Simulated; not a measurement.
# Cl on Ti(0001): change of the work function, part 2 of 4

Wanted: Δφ(θ) for Cl/Ti(0001), starting from the fcc site.

Plane-wave DFT, PBE, built-in PAW (set soft_1); PAW set soft_1.

So far, work function, upper face (eV): step 2 (the clean slab) 4.37.

## Step 3: The covered slab, k-mesh 4×4×1, coverage 0.111 ML

System of this step: Cl/Ti(0001). The cell holds 37 atoms: 36 Ti and 1 Cl. Cell: a = 8.850 Å, b = 8.850 Å, c = 27.014 Å, α = 90.0°, β = 90.0°, γ = 60.0°. Vacuum lies along c.

The clean slab as it ended is repeated in the plane and the adsorbate is set on one face; the cell's size fixes the coverage, and the k-mesh shrinks with it to keep the sampling density about even. Adsorbate and upper layers relax, since the dipole depends on the height.

input.yaml reads:

```yaml
crystal:
  lattice:
    - [8.8500000001, 0.0, 0.0]
    - [4.425, 7.6643248235, 0.0]
    - [0.0, 0.0, 27.0140203291]
  atoms:
    - { symbol: Ti, position: [0.2222222222, 0.2222222222, 0.3331603327] }
    - { symbol: Ti, position: [0.0, 0.0, 0.4198671601] }
    - { symbol: Ti, position: [0.2222222222, 0.2222222222, 0.5090831816] }
    - { symbol: Ti, position: [0.0, 0.0, 0.5893528953] }
    - { symbol: Ti, position: [0.2222222222, 0.5555555556, 0.3331603327] }
    - { symbol: Ti, position: [0.0, 0.3333333333, 0.4198671601] }
    - { symbol: Ti, position: [0.2222222222, 0.5555555556, 0.5090831816] }
    - { symbol: Ti, position: [0.0, 0.3333333333, 0.5893528953] }
    - { symbol: Ti, position: [0.2222222222, 0.8888888889, 0.3331603327] }
    - { symbol: Ti, position: [0.0, 0.6666666667, 0.4198671601] }
    - { symbol: Ti, position: [0.2222222222, 0.8888888889, 0.5090831816] }
    - { symbol: Ti, position: [0.0, 0.6666666667, 0.5893528953] }
    - { symbol: Ti, position: [0.5555555556, 0.2222222222, 0.3331603327] }
    - { symbol: Ti, position: [0.3333333333, 0.0, 0.4198671601] }
    - { symbol: Ti, position: [0.5555555556, 0.2222222222, 0.5090831816] }
    - { symbol: Ti, position: [0.3333333333, 0.0, 0.5893528953] }
    - { symbol: Ti, position: [0.5555555556, 0.5555555556, 0.3331603327] }
    - { symbol: Ti, position: [0.3333333333, 0.3333333333, 0.4198671601] }
    - { symbol: Ti, position: [0.5555555556, 0.5555555556, 0.5090831816] }
    - { symbol: Ti, position: [0.3333333333, 0.3333333333, 0.5893528953] }
    - { symbol: Ti, position: [0.5555555556, 0.8888888889, 0.3331603327] }
    - { symbol: Ti, position: [0.3333333333, 0.6666666667, 0.4198671601] }
    - { symbol: Ti, position: [0.5555555556, 0.8888888889, 0.5090831816] }
    - { symbol: Ti, position: [0.3333333333, 0.6666666667, 0.5893528953] }
    - { symbol: Ti, position: [0.8888888889, 0.2222222222, 0.3331603327] }
    - { symbol: Ti, position: [0.6666666667, 0.0, 0.4198671601] }
    - { symbol: Ti, position: [0.8888888889, 0.2222222222, 0.5090831816] }
    - { symbol: Ti, position: [0.6666666667, 0.0, 0.5893528953] }
    - { symbol: Ti, position: [0.8888888889, 0.5555555556, 0.3331603327] }
    - { symbol: Ti, position: [0.6666666667, 0.3333333333, 0.4198671601] }
    - { symbol: Ti, position: [0.8888888889, 0.5555555556, 0.5090831816] }
    - { symbol: Ti, position: [0.6666666667, 0.3333333333, 0.5893528953] }
    - { symbol: Ti, position: [0.8888888889, 0.8888888889, 0.3331603327] }
    - { symbol: Ti, position: [0.6666666667, 0.6666666667, 0.4198671601] }
    - { symbol: Ti, position: [0.8888888889, 0.8888888889, 0.5090831816] }
    - { symbol: Ti, position: [0.6666666667, 0.6666666667, 0.5893528953] }
    - { symbol: Cl, position: [0.1111111111, 0.1111111111, 0.6668396673] }
kpoints:
  mp_grid: { grid: [4, 4, 1] }
hamiltonian:
  xc: pbe
  pseudopotentials: { kind: paw, paw: { folder: soft_1 } }
scf:
  occupations: { method: fermi_dirac, width: 0.1 }
  convergence: { dr2_threshold: 1.0e-08 }
efield:
  axis: 3
  dipole_correction: true
  ramp_position: 0.97
  ramp_width: 0.06
relax:
  f_tol: 0.02
  max_steps: 60
  constraints:
    - { sites: [0, 1, 4, 5, 8, 9, 12, 13, 16, 17, 20, 21, 24, 25, 28, 29, 32, 33] }
output:
  write_potential: true
  write_density: true
  volumetric_format: npy
```

The run is started by

```sh
> dft run input.yaml --threads 4 --pin off --max-ram 16384MiB --backend cpu --events-out ev --progress --plain --runs-dir out
```

Numbers of over 12 decimals in the logs are rounded to 6 here.

Log:

```text
[...]
Crystal: 37 atoms, lattice volume = 1832.341 Å³
Basis set: ecut = 420 eV, 35845 PW (Γ), exchange–correlation on 120×120×384 points (8 copies of the dense FFT grid, shifted against one another)
Bands: 264, of which v1, the nominal top of the filled ones, is band 220 counted from 1 (219 counted from 0)
Symmetry: 6 space group operations
[...]
k-points: 4 of 16 (time reversal used)
[...]
SCF iter   1: F=—  HF=-91085.047087 eV  |F-HF|=—  |Δ(HF+E_count)|=         —  Δρ=5.40e-2  dr2=6.24e2  ethr=3.10e-3  p=0.000 e·Å  D=1.04e-6 V/Å  ΔV_dip=-0.00 eV  dr2_dipole=1.14e1  V_vac-E_F(+/−)=7.87/7.87 eV  ⟨swp⟩=11.0  Hψ=4837  notcnv=0
[...]
SCF iter  13: F=-91054.624320 eV  HF=-91054.624320 eV  |F-HF|=2.44e-8  |Δ(HF+E_count)|=   3.25e-7  Δρ=5.16e-7  dr2=7.08e-9  ethr=2.28e-12  p=0.000 e·Å  D=4.22e-5 V/Å  ΔV_dip=-0.00 eV  dr2_dipole=1.38e-10  V_vac-E_F(+/−)=4.42/4.42 eV  ⟨swp⟩=27.2  Hψ=13053  notcnv=0
SCF 1 converged in 13 iterations: F = -91054.624320 eV  dr2 = 7.08e-9
[...]
relax step   1: F+E_penalty+E_count = -91054.62431969 eV  Δ(F+E_penalty+E_count) = +0.000e0 eV  max|allowed force component| = 1.321e0 eV/Å  Δτ_max = 0.0000 Å  (13 SCF iters, accepted)
[...]
SCF iter   1: F=—  HF=-91055.039516 eV  |F-HF|=—  |Δ(HF+E_count)|=         —  Δρ=5.29e-3  dr2=2.53e0  ethr=5.05e-4  p=0.000 e·Å  D=4.22e-5 V/Å  ΔV_dip=-0.00 eV  dr2_dipole=2.00e-1  V_vac-E_F(+/−)=4.43/4.43 eV  ⟨swp⟩=2.2  Hψ=3124  notcnv=0
[...]
eigensolver tolerance schedule calibrated: the retry pair's looser diagonalisation under-reported the residual by θ = 0.12 (0.15/decade); ethr = c·dr2/N_el runs at the constant in force after the calibration composes with the one it found (an armed cap, an earlier calibration), c = 4.2e-2
[...]
SCF iter   2: F=—  HF=-91054.919778 eV  |F-HF|=—  |Δ(HF+E_count)|=   1.20e-1  Δρ=2.03e-3  dr2=1.48e-1  ethr=2.40e-4  p=0.039 e·Å  D=3.82e-3 V/Å  ΔV_dip=-0.10 eV  dr2_dipole=3.26e-3  V_vac-E_F(+/−)=4.32/4.42 eV  ⟨swp⟩=2.2  Hψ=1553  notcnv=0
[...]
SCF iter  10: F=-91054.909402 eV  HF=-91054.909402 eV  |F-HF|=1.07e-8  |Δ(HF+E_count)|=   6.36e-8  Δρ=2.41e-7  dr2=2.08e-9  ethr=1.00e-12  p=0.042 e·Å  D=4.19e-3 V/Å  ΔV_dip=-0.11 eV  dr2_dipole=4.56e-10  V_vac-E_F(+/−)=4.31/4.42 eV  ⟨swp⟩=12.8  Hψ=8294  notcnv=0
SCF 2 converged in 10 iterations: F = -91054.909402 eV  dr2 = 2.08e-9
relax step   2: F+E_penalty+E_count = -91054.90940164 eV  Δ(F+E_penalty+E_count) = -2.851e-1 eV  max|allowed force component| = 4.061e-1 eV/Å  Δτ_max = 0.1948 Å  (10 SCF iters, accepted)
SCF iter   1: F=—  HF=-91054.952565 eV  |F-HF|=—  |Δ(HF+E_count)|=         —  Δρ=2.05e-3  dr2=5.18e-1  ethr=1.12e-3  p=0.042 e·Å  D=4.19e-3 V/Å  ΔV_dip=-0.11 eV  dr2_dipole=4.27e-2  V_vac-E_F(+/−)=4.31/4.43 eV  ⟨swp⟩=3.0  Hψ=1795  notcnv=0
[...]
SCF iter  10: F=-91054.935005 eV  HF=-91054.935005 eV  |F-HF|=1.14e-8  |Δ(HF+E_count)|=   2.11e-8  Δρ=2.75e-7  dr2=3.37e-9  ethr=2.28e-12  p=0.056 e·Å  D=5.49e-3 V/Å  ΔV_dip=-0.15 eV  dr2_dipole=7.91e-12  V_vac-E_F(+/−)=4.27/4.42 eV  ⟨swp⟩=12.8  Hψ=8346  notcnv=0
SCF 3 converged in 10 iterations: F = -91054.935005 eV  dr2 = 3.37e-9
relax step   3: F+E_penalty+E_count = -91054.93500521 eV  Δ(F+E_penalty+E_count) = -2.560e-2 eV  max|allowed force component| = 6.262e-2 eV/Å  Δτ_max = 0.1069 Å  (10 SCF iters, accepted)
SCF iter   1: F=—  HF=-91054.935332 eV  |F-HF|=—  |Δ(HF+E_count)|=         —  Δρ=4.19e-4  dr2=2.25e-2  ethr=1.57e-5  p=0.056 e·Å  D=5.49e-3 V/Å  ΔV_dip=-0.15 eV  dr2_dipole=2.61e-3  V_vac-E_F(+/−)=4.27/4.42 eV  ⟨swp⟩=2.2  Hψ=1491  notcnv=0
[...]
SCF iter   8: F=-91054.935883 eV  HF=-91054.935883 eV  |F-HF|=7.54e-9  |Δ(HF+E_count)|=   3.23e-8  Δρ=2.67e-7  dr2=3.26e-9  ethr=2.28e-12  p=0.054 e·Å  D=5.37e-3 V/Å  ΔV_dip=-0.14 eV  dr2_dipole=4.27e-11  V_vac-E_F(+/−)=4.28/4.42 eV  ⟨swp⟩=11.8  Hψ=7608  notcnv=0
SCF 4 converged in 8 iterations: F = -91054.935883 eV  dr2 = 3.26e-9
relax step   4: F+E_penalty+E_count = -91054.93588305 eV  Δ(F+E_penalty+E_count) = -8.778e-4 eV  max|allowed force component| = 1.230e-2 eV/Å  Δτ_max = 0.0063 Å  (8 SCF iters, accepted)
NSCF: frozen V_eff on 4 k-points
[...]
SCF converged after 8 iterations
Free energy (F): -91054.935883 eV
[...]
Internal energy: -91052.696998 eV  (E = F + TS)
E sigma→0 (E₀):  -91053.816441 eV
Entropy (-TS):   -2.238885 eV (-60.510 meV/atom)
Fermi energy:    1.913823 eV
Dipole field:    D = 0.005363 V/Å  (p = 0.054308 e·Å, saw-weighted, corrected)
Work function:   Φ+ = 4.2775 eV   Φ− = 4.4224 eV
[...]
--- Forces (eV/Å), atoms counted from 1 ---
  atom   1  Ti     0.01098170     0.00634029     0.61519283
  atom   2  Ti     0.01974165     0.01139784    -0.52306561
  atom   3  Ti     0.00280140     0.00161739     0.00572128
  atom   4  Ti    -0.00159230    -0.00091931    -0.01118608
  atom   5  Ti    -0.00144526     0.00083442     0.60226586
  atom   6  Ti     0.00000000    -0.02279569    -0.52306561
  atom   7  Ti    -0.00621470     0.00358806     0.00042625
  atom   8  Ti    -0.00000000     0.00183863    -0.01118608
  atom   9  Ti     0.00000000    -0.01268057     0.61519283
  atom  10  Ti     0.00045203    -0.00026098    -0.69190640
  atom  11  Ti     0.00000000    -0.00323478     0.00572128
  atom  12  Ti    -0.00017676     0.00010205     0.00226008
  atom  13  Ti     0.00000000    -0.00166884     0.60226586
  atom  14  Ti    -0.01974165     0.01139784    -0.52306561
  atom  15  Ti     0.00000000    -0.00717612     0.00042625
  atom  16  Ti     0.00159230    -0.00091931    -0.01118608
  atom  17  Ti     0.00144526     0.00083442     0.60226586
  atom  18  Ti    -0.04202673    -0.02426414    -0.58697510
  atom  19  Ti     0.00621470     0.00358806     0.00042625
  atom  20  Ti     0.00810796     0.00468113     0.00488381
  atom  21  Ti    -0.00466554     0.00269365     0.58357358
  atom  22  Ti    -0.00000000     0.04852828    -0.58697510
  atom  23  Ti     0.00381054    -0.00220002    -0.00527841
  atom  24  Ti     0.00000000    -0.00936227     0.00488381
  atom  25  Ti    -0.01098170     0.00634029     0.61519283
  atom  26  Ti    -0.00000000     0.00052196    -0.69190640
  atom  27  Ti    -0.00280140     0.00161739     0.00572128
  atom  28  Ti     0.00000000    -0.00020410     0.00226008
  atom  29  Ti     0.00000000    -0.00538730     0.58357358
  atom  30  Ti     0.04202673    -0.02426414    -0.58697510
  atom  31  Ti    -0.00000000     0.00440003    -0.00527841
  atom  32  Ti    -0.00810796     0.00468113     0.00488381
  atom  33  Ti     0.00466554     0.00269365     0.58357358
  atom  34  Ti    -0.00045203    -0.00026098    -0.69190640
  atom  35  Ti    -0.00381054    -0.00220002    -0.00527841
  atom  36  Ti     0.00017676     0.00010205     0.00226008
  atom  37  Cl     0.00000000     0.00000000     0.01230343
  max |Σ_I F_I| component: 3.97e-5 eV/Å
--- Band table (eV) ---
  k-point 0: bands = [... 216 lower, 1.9150, 1.9168, 1.9168, 1.9342, 1.9787, 1.9901, 1.9901, 2.0007, ... 40 higher]
  k-point 1: bands = [... 216 lower, 1.8553, 1.8699, 1.8963, 1.9201, 1.9242, 1.9730, 2.0083, 2.0117, ... 40 higher]
  k-point 2: bands = [... 216 lower, 1.8415, 1.8450, 1.9160, 1.9302, 1.9448, 1.9568, 1.9727, 2.0438, ... 40 higher]
  k-point 3: bands = [... 216 lower, 1.7949, 1.8693, 1.9018, 1.9145, 1.9299, 1.9666, 1.9882, 1.9955, ... 40 higher]
--- Relaxed structure (4 steps of the walk, 4 accepted, 0 SCFs on fresh bases) ---
  F+E_penalty+E_count = -91054.93588305 eV   max|allowed force component| = 1.230e-2 eV/Å
  atoms:
    - { symbol: Ti, position: [0.222222, 0.222222, 0.3331603327] }
    - { symbol: Ti, position: [1.1111101403313757e-11, 1.1111101403313758e-11, 0.4198671601] }
    - { symbol: Ti, position: [0.221153, 0.221153, 0.510622] }
    - { symbol: Ti, position: [-0.00565232, -0.00565232, 0.590868] }
    - { symbol: Ti, position: [0.222222, 0.555556, 0.3331603327] }
    - { symbol: Ti, position: [1.1111112030448567e-11, 0.333333, 0.4198671601] }
    - { symbol: Ti, position: [0.221084, 0.556124, 0.508116] }
    - { symbol: Ti, position: [-0.00565232, 0.344638, 0.590868] }
    - { symbol: Ti, position: [0.222222, 0.888889, 0.3331603327] }
    - { symbol: Ti, position: [-2.2222279572048365e-11, 0.666667, 0.4198671601] }
    - { symbol: Ti, position: [0.221153, 0.891028, 0.510622] }
    - { symbol: Ti, position: [-0.00161204, 0.667473, 0.588220] }
    - { symbol: Ti, position: [0.555556, 0.222222, 0.3331603327] }
    - { symbol: Ti, position: [0.333333, 1.1111101403313755e-11, 0.4198671601] }
    - { symbol: Ti, position: [0.556124, 0.221084, 0.508116] }
    - { symbol: Ti, position: [0.344638, -0.00565232, 0.590868] }
    - { symbol: Ti, position: [0.555556, 0.555556, 0.3331603327] }
    - { symbol: Ti, position: [0.333333, 0.333333, 0.4198671601] }
    - { symbol: Ti, position: [0.556124, 0.556124, 0.508116] }
    - { symbol: Ti, position: [0.336389, 0.336389, 0.588677] }
    - { symbol: Ti, position: [0.555556, 0.888889, 0.3331603327] }
    - { symbol: Ti, position: [0.333333, 0.666667, 0.4198671601] }
    - { symbol: Ti, position: [0.555214, 0.889060, 0.507582] }
    - { symbol: Ti, position: [0.336389, 0.660555, 0.588677] }
    - { symbol: Ti, position: [0.888889, 0.222222, 0.3331603327] }
    - { symbol: Ti, position: [0.666667, -2.222223468803194e-11, 0.4198671601] }
    - { symbol: Ti, position: [0.891028, 0.221153, 0.510622] }
    - { symbol: Ti, position: [0.667473, -0.00161204, 0.588220] }
    - { symbol: Ti, position: [0.888889, 0.555556, 0.3331603327] }
    - { symbol: Ti, position: [0.666667, 0.333333, 0.4198671601] }
    - { symbol: Ti, position: [0.889060, 0.555214, 0.507582] }
    - { symbol: Ti, position: [0.660555, 0.336389, 0.588677] }
    - { symbol: Ti, position: [0.888889, 0.888889, 0.3331603327] }
    - { symbol: Ti, position: [0.666667, 0.666667, 0.4198671601] }
    - { symbol: Ti, position: [0.889060, 0.889060, 0.507582] }
    - { symbol: Ti, position: [0.667473, 0.667473, 0.588220] }
    - { symbol: Cl, position: [0.111111, 0.111111, 0.655907] }
```

Elapsed: 8.9 min, on 4 threads of Arm Neoverse V1, shared host; peak memory 7.9 GiB.

This run has no spin polarisation although its electron count is odd.

Step by step:

```tsv
step	energy less that of the first step (eV)	largest force component (eV/Å)
1	0.0000	1.3207
2	-0.2851	0.4061
3	-0.3107	0.0626
4	-0.3116	0.0123
```

The run keeps the 6 symmetry operations that it works with, so distortions that break them were not tested.

The atoms that moved most (Å):

```tsv
atom	dx	dy	dz	length
Cl37	0.000	0.000	-0.295	0.295
Ti4	-0.075	-0.043	0.041	0.096
Ti8	0.000	0.087	0.041	0.096
Ti16	0.075	-0.043	0.041	0.096
Ti24	0.000	-0.047	-0.018	0.050
Ti32	-0.041	0.023	-0.018	0.050
Ti20	0.041	0.023	-0.018	0.050
Ti3	-0.014	-0.008	0.042	0.045
```

Final coordinates:

```
Ti Cl
1.0
     8.85000    0.00000    0.00000
     4.42500    7.66432    0.00000
     0.00000    0.00000   27.01402
Ti Cl
36 1
Direct
  0.22222 0.22222 0.33316
  0.00000 0.00000 0.41987
  0.22115 0.22115 0.51062
  0.99435 0.99435 0.59087
  0.22222 0.55556 0.33316
  0.00000 0.33333 0.41987
  0.22108 0.55612 0.50812
  0.99435 0.34464 0.59087
  0.22222 0.88889 0.33316
  0.00000 0.66667 0.41987
  0.22115 0.89103 0.51062
  0.99839 0.66747 0.58822
  0.55556 0.22222 0.33316
  0.33333 0.00000 0.41987
  0.55612 0.22108 0.50812
  0.34464 0.99435 0.59087
  0.55556 0.55556 0.33316
  0.33333 0.33333 0.41987
  0.55612 0.55612 0.50812
  0.33639 0.33639 0.58868
  0.55556 0.88889 0.33316
  0.33333 0.66667 0.41987
  0.55521 0.88906 0.50758
  0.33639 0.66055 0.58868
  0.88889 0.22222 0.33316
  0.66667 0.00000 0.41987
  0.89103 0.22115 0.51062
  0.66747 0.99839 0.58822
  0.88889 0.55556 0.33316
  0.66667 0.33333 0.41987
  0.88906 0.55521 0.50758
  0.66055 0.33639 0.58868
  0.88889 0.88889 0.33316
  0.66667 0.66667 0.41987
  0.88906 0.88906 0.50758
  0.66747 0.66747 0.58822
  0.11111 0.11111 0.65591
```

Numbers from this step:

```yaml
energy_at_zero_smearing: -91053.8164 eV
work_function_upper_face: 4.277 eV
work_function_lower_face: 4.422 eV
dipole_along_the_normal: 0.05431 e·Å
step_between_the_vacuum_levels: -0.1449 eV
```

Running mean over 2.342 Å of the planar mean; the ramp of the sawtooth is left out. Electron's electrostatic potential energy less the Fermi level against z:

```tsv
z (Å)	electron's electrostatic potential energy less the Fermi level (eV)
3.5	4.42
4.0	4.42
4.5	4.42
5.0	4.40
5.5	4.36
6.0	4.24
6.5	3.88
7.0	2.88
7.5	0.223
8.0	-3.56
8.5	-6.50
9.0	-7.42
9.5	-7.38
10.0	-7.27
10.5	-7.24
11.0	-7.26
11.5	-7.24
12.0	-7.07
12.5	-6.94
13.0	-7.00
13.5	-7.24
14.0	-7.61
14.5	-8.24
15.0	-8.38
15.5	-8.00
16.0	-7.57
16.5	-6.57
17.0	-3.70
17.5	-0.155
18.0	2.18
18.5	3.15
19.0	3.76
19.5	4.13
20.0	4.25
20.5	4.27
21.0	4.28
21.5	4.28
22.0	4.28
22.5	4.28
23.0	4.28
23.5	4.28
```

The relaxation took 4 steps and lowered the energy by 0.31 eV; the largest force on the free atoms ends at 0.012 eV/Å.

The covered face has 4.28 eV, -0.10 eV against the clean one; the bare back face has moved by -0.00 eV, a measure of how thin the slab is.

[end of part 2 of 4]

[Logs are printed without paths, hosts, clocks, repeated set-up lines and the standing remarks that a program may print on its own settings, such as how far it seeks lower states.]

[Hosts, paths, dates, database ids (printed as entryN), source tags and the programs' standing remarks are cut or masked in the printed files.]

[Maps of the electrostatic potential energy from the program leave out the sawtooth potential of an applied field or a dipole correction, so their vacuum need not be flat; planar profiles and work functions include it.]
